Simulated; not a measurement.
# Settings and their price: C(110) slab, H on both faces (180 atoms)

The cell holds 180 atoms: 120 C and 60 H. Its edges and angles: a = 12.611 Å, b = 10.701 Å, c = 15.563 Å, α = 90.0°, β = 90.0°, γ = 90.0°. It derives from C (diamond-structure). Diamond-structure C (a = 3.567 Å), (110) slab of 4 atomic planes, 5 x 3 surface cells, H on the broken bonds of both faces, 10 Å of vacuum; displaced by a Gaussian of 0.02 Å. Regions: slab, 120 atoms (120 C); hydrogen, 60 atoms (60 H). Vacuum lies along c.

Geometry: as in the input.

Reference run: Kohn-Sham DFT, PBE+D3(BJ), PAW (set soft_2), plane waves, cutoff 420 eV, Γ point, fixed occupations.

* r.m.s. force component: 1.025 eV/Å
* gap (highest filled to lowest empty level): 2.32 eV
* SCF cycles: 8
* time: 48 s on 4 threads of Arm Neoverse V2, shared host

Q: Estimate how much each variant changes the results, and its time and memory.
- support functions low
- functional r2SCAN+D3(BJ) (500 eV)
- isolated slab (cell lengthened by the program)
- cutoff 600 eV
- basis.ecutwfc = "400 eV"

Differences are against the plane-wave reference (Kohn-Sham DFT, PBE+D3(BJ), PAW (set soft_2), plane waves), whose r.m.s. force component is 1.03 eV/Å. Energies are set beside the reference only for runs with its functional, potentials and electron count. Times are for 4 threads of Arm Neoverse V2, shared host. The reference's time includes grids, which some other runs skip.

```csv
run,"Δ force, r.m.s. (meV/Å)",share of r.m.s. force (%),Δ energy (meV/atom),Δ gap (eV),cycles,time,host memory (GiB)
reference,-,-,-,-,8,48 s,2.7
support functions low,4.35,0.424,-3.75,9.0e-4,11,1.9 min,3.7
functional r2SCAN+D3(BJ) (500 eV),93.6,9.13,-,0.462,8,90 s,5.7
isolated slab (cell lengthened by the program),0.185,0.0181,0.318,-0.0761,9,2 min,5.5
cutoff 600 eV,3.72,0.363,-3.24,0.0018,8,73 s,4.2
basis.ecutwfc = "400 eV",3.48,0.339,2.73,-0.0022,8,42 s,2.6
```

The change to functional r2SCAN+D3(BJ) (500 eV) moves the forces by 94 meV/Å r.m.s. (9.1 %). Among numerical settings the force difference runs from 3.5 meV/Å (basis.ecutwfc = "400 eV") to 4.3 meV/Å (support functions low). At 180 atoms the run with support functions low takes roughly 2.4 times the time of plane waves (whose run also made extra analyses, so the like-for-like ratio is larger), in 11 SCF cycles against 8. Differences between support functions and plane waves include what basis error the plane-wave run still has. 

[Logs are printed without paths, hosts, clocks, repeated set-up lines and the standing remarks that a program may print on its own settings, such as how far it seeks lower states.]

[Hosts, paths, dates, database ids (printed as entryN), source tags and the programs' standing remarks are cut or masked in the printed files.]
